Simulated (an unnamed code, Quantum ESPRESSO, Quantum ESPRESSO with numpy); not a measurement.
# Quantum ESPRESSO and the unnamed code on the carriers of KScS2 (invented, CuAu-ordered zincblende type), part 3 of 5

How far can the band-edge numbers of KScS2 (invented, CuAu-ordered zincblende type) be trusted? Compute them twice, with different programs.

Quantum ESPRESSO 7.5 and the unnamed code; DFT PBE, scalar-relativistic, plane waves, GBRV ultrasoft pseudopotentials (the session's first sound run).

So far. Step 2 (Ground state, Quantum ESPRESSO): At this level the gap is 2.63 eV on the k-mesh of the self-consistent run, which can miss the band edges.

## (4) Effective masses, Quantum ESPRESSO

The curvature is taken from levels at small steps around each extremum, in 13 directions and at two step lengths.

File bands.in:

```
 &control
  verbosity = 'high'
    calculation='bands',
    prefix='x',
    outdir='./tmp',
    pseudo_dir='./pseudo',
 /
 &system
  nbnd = 26
    ibrav=0,
    nat=4,
    ntyp=3,
    ecutwfc=40.0,
    ecutrho=240.0,
    occupations='fixed',
 /
 &electrons
  diago_full_acc = .true.
  diago_thr_init = 1.0d-9
    conv_thr=1.0d-12,
    mixing_beta=0.7,
    electron_maxstep=100,
 /
ATOMIC_SPECIES
 K      39.0983  K.upf
 Sc     44.9559  Sc.upf
 S      32.0600  S.upf
CELL_PARAMETERS angstrom
     4.133675339    0.000000000    0.000000000
     0.000000000    4.133675339    0.000000000
     0.000000000    0.000000000    7.229080863
ATOMIC_POSITIONS crystal
 K      0.000000000   0.000000000   0.000000000
 Sc     0.500000000   0.500000000   0.500000000
 S      0.000000000   0.500000000   0.313991545
 S      0.500000000   0.000000000   0.686008455
K_POINTS crystal
 212
  -0.500000000 -0.500000000 -0.500000000 1
  -0.473684205 -0.500000000 -0.500000000 1
  -0.500000000 -0.473684205 -0.500000000 1
  -0.500000000 -0.500000000 -0.453978242 1
  -0.481391923 -0.481391923 -0.500000000 1
  -0.481391923 -0.518608077 -0.500000000 1
  -0.481391923 -0.500000000 -0.467457703 1
  -0.481391923 -0.500000000 -0.532542297 1
      [... 204 more points cut here ...]
```

The run is started by

```bash
> OMP_NUM_THREADS=1 mpirun -n 4 pw.x -nk 4 -in bands.in > bands.out
```

The program printed:

```text
[banner, memory and clock lines left out]
Program PWSCF v.7.5

     Atomic positions and unit cell read from directory:
     ./tmp/x.save/

     Message from routine setup:
     using ibrav=0 with symmetry is DISCOURAGED, use correct ibrav instead

     G-vector sticks info

     bravais-lattice index     =            0
     lattice parameter (alat)  =       7.8115  a.u.
     unit-cell volume          =     833.5898 (a.u.)^3
     number of atoms/cell      =            4
     number of atomic types    =            3
     number of electrons       =        32.00
     number of Kohn-Sham states=           26
     kinetic-energy cutoff     =      40.0000  Ry
     charge density cutoff     =     240.0000  Ry
     Exchange-correlation=  SLA  PW   PBX  PBC
                           (   1   4   3   4   0   0   0)

     celldm(1)=   7.811514  celldm(2)=   0.000000  celldm(3)=   0.000000
     celldm(4)=   0.000000  celldm(5)=   0.000000  celldm(6)=   0.000000

     crystal axes: (cart. coord. in units of alat)
               a(1) = (   1.000000   0.000000   0.000000 )
               a(2) = (   0.000000   1.000000   0.000000 )
               a(3) = (   0.000000   0.000000   1.748826 )

     reciprocal axes: (cart. coord. in units 2 pi/alat)
               b(1) = (  1.000000  0.000000  0.000000 )
               b(2) = (  0.000000  1.000000  0.000000 )
               b(3) = (  0.000000  0.000000  0.571812 )

     PseudoPot. # 1 for K  read from file:
     ./pseudo/K.upf
     Pseudo is Ultrasoft + core correction, Zval =  9.0
     Using radial grid of  841 points,  6 beta functions with:
                l(1) =   0
                l(2) =   0
                l(3) =   1
                l(4) =   1
                l(5) =   2
                l(6) =   2
     Q(r) pseudized with  6 coefficients,  rinner =    1.500   1.500   1.500
                                                       1.500   1.500

     PseudoPot. # 2 for Sc read from file:
     ./pseudo/Sc.upf
     Pseudo is Ultrasoft + core correction, Zval = 11.0
     Using radial grid of  849 points,  6 beta functions with:
                l(1) =   0
                l(2) =   0
                l(3) =   1
                l(4) =   1
                l(5) =   2
                l(6) =   2
     Q(r) pseudized with  6 coefficients,  rinner =    1.200   1.200   1.200
                                                       1.200   1.200

     PseudoPot. # 3 for S  read from file:
     ./pseudo/S.upf
     Pseudo is Ultrasoft + core correction, Zval =  6.0
     Using radial grid of  907 points,  6 beta functions with:
                l(1) =   0
                l(2) =   0
                l(3) =   1
                l(4) =   1
                l(5) =   2
                l(6) =   2
     Q(r) pseudized with  8 coefficients,  rinner =    1.300   1.300   1.300
                                                       1.300   1.300

     atomic species   valence    mass     pseudopotential
     K                 9.00    39.09830     K ( 1.00)
     Sc               11.00    44.95590     Sc( 1.00)
     S                 6.00    32.06000     S ( 1.00)

      8 Sym. Ops. (no inversion) found

   Cartesian axes

     site n.     atom                  positions (alat units)
         1        K      tau(   1) = (   0.0000000   0.0000000   0.0000000  )
         2        Sc     tau(   2) = (   0.5000000   0.5000000   0.8744132  )
         3        S      tau(   3) = (   0.0000000   0.5000000   0.5491167  )
         4        S      tau(   4) = (   0.5000000   0.0000000   1.1997097  )

   Crystallographic axes

     site n.     atom                  positions (cryst. coord.)
         1        K      tau(   1) = (  0.0000000  0.0000000  0.0000000  )
         2        Sc     tau(   2) = (  0.5000000  0.5000000  0.5000000  )
         3        S      tau(   3) = (  0.0000000  0.5000000  0.3139915  )
         4        S      tau(   4) = (  0.5000000  0.0000000  0.6860085  )

     number of k points=   212
                       cart. coord. in units 2pi/alat
        k(    1) = (  -0.5000000  -0.5000000  -0.2859060), wk =   0.0094340
        k(    2) = (  -0.4736842  -0.5000000  -0.2859060), wk =   0.0094340
        k(    3) = (  -0.5000000  -0.4736842  -0.2859060), wk =   0.0094340
        k(    4) = (  -0.5000000  -0.5000000  -0.2595902), wk =   0.0094340
        k(    5) = (  -0.4813919  -0.4813919  -0.2859060), wk =   0.0094340
        k(    6) = (  -0.4813919  -0.5186081  -0.2859060), wk =   0.0094340
        [...]

                       cryst. coord.
        k(    1) = (  -0.5000000  -0.5000000  -0.5000000), wk =   0.0094340
        k(    2) = (  -0.4736842  -0.5000000  -0.5000000), wk =   0.0094340
        k(    3) = (  -0.5000000  -0.4736842  -0.5000000), wk =   0.0094340
        k(    4) = (  -0.5000000  -0.5000000  -0.4539782), wk =   0.0094340
        k(    5) = (  -0.4813919  -0.4813919  -0.5000000), wk =   0.0094340
        k(    6) = (  -0.4813919  -0.5186081  -0.5000000), wk =   0.0094340
        [...]

     Dense  grid:    52347 G-vectors     FFT dimensions: (  40,  40,  72)

     Smooth grid:    28527 G-vectors     FFT dimensions: (  32,  32,  60)

     Check: negative core charge=   -0.000002

     The potential is recalculated from file :
     ./tmp/x.save/charge-density

     Starting wfcs are   29 randomized atomic wfcs

     Band Structure Calculation
     Davidson diagonalization with overlap

     Computing kpt #:     1  of    53 on this pool

     Computing kpt #:     2  of    53 on this pool

     Computing kpt #:     3  of    53 on this pool

     Computing kpt #:     4  of    53 on this pool

     Computing kpt #:     5  of    53 on this pool

     Computing kpt #:     6  of    53 on this pool

     Computing kpt #:     7  of    53 on this pool

     Computing kpt #:     8  of    53 on this pool

     Computing kpt #:     9  of    53 on this pool

     Computing kpt #:    10  of    53 on this pool

     Computing kpt #:    11  of    53 on this pool

     Computing kpt #:    12  of    53 on this pool

     Computing kpt #:    13  of    53 on this pool

     Computing kpt #:    14  of    53 on this pool

     Computing kpt #:    15  of    53 on this pool

     Computing kpt #:    16  of    53 on this pool

[...]
Computing kpt #:    46  of    53 on this pool

     Computing kpt #:    47  of    53 on this pool

     Computing kpt #:    48  of    53 on this pool

     Computing kpt #:    49  of    53 on this pool

     Computing kpt #:    50  of    53 on this pool

     Computing kpt #:    51  of    53 on this pool

     Computing kpt #:    52  of    53 on this pool

     Computing kpt #:    53  of    53 on this pool

     ethr =  1.00E-09,  avg # of iterations = 87.8

     End of band structure calculation

          k =-0.5000-0.5000-0.2859 (  3536 PWs)   bands (ev):

   -45.6211 -26.0521 -24.3125 -24.2354 -24.2354  -9.7341  -9.7341  -9.4872
    -7.3353  -7.3353   0.7157   1.2394   1.4046   2.2080   2.2080   2.3936
     5.4805   5.4805   6.2693   6.2920   7.0770   8.9665   9.2748   9.2748
    11.5858  11.5858

          k =-0.4737-0.5000-0.2859 (  3540 PWs)   bands (ev):

   -45.6211 -26.0522 -24.3125 -24.2354 -24.2352  -9.7343  -9.7331  -9.4876
    -7.3366  -7.3359   0.7171   1.2422   1.4047   2.2020   2.2022   2.3991
     5.4824   5.4863   6.2725   6.3053   7.0770   8.9604   9.2762   9.2793
    11.5426  11.5860

          k =-0.5000-0.4737-0.2859 (  3540 PWs)   bands (ev):

   -45.6211 -26.0522 -24.3125 -24.2354 -24.2352  -9.7343  -9.7331  -9.4876
    -7.3366  -7.3359   0.7171   1.2422   1.4047   2.2020   2.2022   2.3991
     5.4824   5.4863   6.2725   6.3053   7.0770   8.9604   9.2762   9.2793
    11.5426  11.5860

          k =-0.5000-0.5000-0.2596 (  3552 PWs)   bands (ev):

   -45.6211 -26.0521 -24.3125 -24.2354 -24.2354  -9.7342  -9.7342  -9.4875
    -7.3353  -7.3353   0.7138   1.2349   1.4069   2.2077   2.2077   2.4006
     5.4808   5.4808   6.2583   6.3072   7.0725   8.9506   9.2724   9.2724
    11.5940  11.5940

     [... levels at further points cut ...]
          k =-0.4696-0.5304-0.0304 (  3541 PWs)   bands (ev):

   -45.6212 -26.0523 -24.3126 -24.2351 -24.2351  -9.7330  -9.7330  -9.4881
    -7.3399  -7.3345   0.6413   1.0761   1.5041   2.1856   2.1905   2.6904
     5.4953   5.5069   6.2181   6.6249   6.8659   8.2713   9.1816   9.1885
    11.7255  11.9749

     XML data file, pseudopotentials, collected wavefunctions
```

Hardware: 4 MPI ranks of Arm Neoverse V2, shared host.

This step gave:

* gap: 2.633 eV
* least direct gap at the extrema: 2.793 eV

Principal masses from central differences at 0.008 and 0.03 1/Å; none where several bands meet, where no mass tensor could be fitted or where the gap at the point is too small for a parabola; 0.04 and 0.08 1/Å away from Γ, extrapolated to zero step, since the plane-wave count jumps with k. Band extrema:

```tsv
band	point	k1	k2	k3	valleys in the zone	degeneracy	E - E_VBM (eV)	direct gap there (eV)	m1 (m_e)	m2 (m_e)	m3 (m_e)	DOS mass of one valley (m_e)	conductivity mass (m_e)	non-parabolicity (1/eV)
conduction	A	-0.5	-0.5	-0.5	1	2	2.633	3.087	-	-	-	-	-	-
conduction	Z	0	0	-0.5	1	1	3.113	3.131	4.45	4.45	4.65	4.51	4.51	-
valence	Γ	0	0	0	1	2	0	3.235	-	-	-	-	-	-
valence	M	-0.5	-0.5	0	1	1	-0.1477	2.793	1.03	11.8	11.8	5.25	2.63	-
```

Cartesian directions of the cell. Directional masses, by row:

```tsv
band	point	branch from the edge	offset from the edge (eV)	m along 100 (m_e)	m along 010 (m_e)	m along 001 (m_e)	m along 110 (m_e)	m along 101 (m_e)	m along 011 (m_e)	m along 111 (m_e)
conduction	A	1	0	3.41	3.41	24.3	1.98	5.97	5.97	2.85
conduction	A	2	0	1.05	1.05	24.3	1.35	2	2	1.96
conduction	Z	1	0	4.45	4.45	4.66	4.45	4.54	4.54	4.52
valence	Γ	1	0	9.68	9.68	16	4.39	12.1	12.1	5.79
valence	Γ	2	0	0.597	0.597	16	0.643	1.15	1.15	0.946
valence	M	1	0	11.7	11.7	1.03	11.9	1.89	1.89	2.63
```

The refined gap is 2.633 eV, within a few meV of the value on the ground-state mesh.

## (5) Transport from the interpolated bands, Quantum ESPRESSO

The bands are interpolated by star functions and summed on a fine mesh. With rigid bands and one relaxation time τ, the Seebeck coefficient is free of τ and the conductivities scale with it.

This step: DFT PBE, scalar-relativistic, plane waves, GBRV ultrasoft pseudopotentials (Quantum ESPRESSO with numpy post-processing).

Numbers from this step:

```yaml
hole_density_of_states_mass_at_300_k: 10.9 m_e, all valleys
electron_density_of_states_mass_at_300_k: 6.79 m_e, all valleys; rough where light
gap_used: 2.633 eV
```

Mean of the diagonal. Seebeck coefficient against n-type doping:

```tsv
n-type doping (cm^-3)	300 K (μV/K)	600 K (μV/K)	900 K (μV/K)
1.0e17	-908	-974	-1006
1.0e18	-710	-776	-808
3.0e18	-615	-681	-713
1.0e19	-511	-577	-609
3.0e19	-417	-483	-514
1.0e20	-315	-379	-411
3.0e20	-225	-284	-316
1.0e21	-130	-180	-211
```

Mean of the diagonal. Seebeck coefficient against p-type doping:

```tsv
p-type doping (cm^-3)	300 K (μV/K)	600 K (μV/K)	900 K (μV/K)
1.0e17	984	1064	1082
1.0e18	786	866	883
3.0e18	691	771	788
1.0e19	588	668	685
3.0e19	493	573	590
1.0e20	391	469	486
3.0e20	299	375	391
1.0e21	206	271	286
```

Settings: bands on 14×14×8 points, 1171 star functions (5 a point), sums on 81×81×48; no shift of the gap.

## (6) Deformation potentials, Quantum ESPRESSO

Levels of different cells share no zero. Differences between bands need none; single edges are taken against the potential at the nuclei and a deep semicore band.

This step gave:

```yaml
modulus_for_uniform_scaling_voigt: 32.4 GPa
conduction_volume_potential: 2.172 eV, from the deepest semicore band
valence_volume_potential: 2.73 eV, from the deepest semicore band
longitudinal_constants: 50.8, 50.8, 55.7 GPa, along x, y and z of the run's Cartesian frame, ions relaxed
effective_acoustic_potentials: 2.26, 3.94 eV, electrons and holes, as the scattering model takes them: the volume part, with a shear part where a uniaxial potential or b and d were obtained; below cubic symmetry the r.m.s. over the strain directions that were run, each counted once
bulk_modulus: 31.4 GPa
volume_deformation_potential_of_the_gap: -0.557 eV, dE_gap/dlnV
pressure_coefficient_of_the_gap: 11.5 meV/GPa
```

Central differences at +-0.01; hydro per unit volume strain; mean over a degenerate set; potential at the nuclei: smooth potential under a Gaussian of 0.2 Å, mean over atoms; neither reference gives absolute potentials. Deformation, by row:

```tsv
strain	band	point	kx (Å⁻¹)	ky (Å⁻¹)	kz (Å⁻¹)	dE/d(strain), from the electrostatic potential at the nuclei (eV)	the same from the deepest semicore band (eV)	lowest branch less the mean (eV)	highest branch less the mean (eV)
hydro	conduction	A	-0.76	-0.76	-0.435	1.541	2.172	0	0
hydro	conduction	Z	0	0	-0.435	1.023	1.654	-	-
hydro	valence	Γ	0	0	0	2.098	2.73	0	0
xx	conduction	A	-0.76	-0.76	-0.435	0.793	2.002	-0.528	0.528
xx	conduction	Z	0	0	-0.435	0.571	1.78	-	-
xx	valence	Γ	0	0	0	0.991	2.199	-3.536	3.536
zz	conduction	A	-0.76	-0.76	-0.435	3.035	2.443	0	0
zz	conduction	Z	0	0	-0.435	1.985	1.393	-	-
zz	valence	Γ	0	0	0	4.296	3.704	0	0
```

One per cent more volume, by uniform scaling, moves the gap of 2.63 eV by -6 meV.

(Part 3 of 5 ends here.)

[Launcher and loader lines and one remark on files are left out of these logs.]

[Logs are printed without paths, hosts, clocks, repeated set-up lines and the standing remarks that a program may print on its own settings, such as how far it seeks lower states.]

[Hosts, paths, dates, database ids (printed as entryN), source tags and the programs' standing remarks are cut or masked in the printed files.]
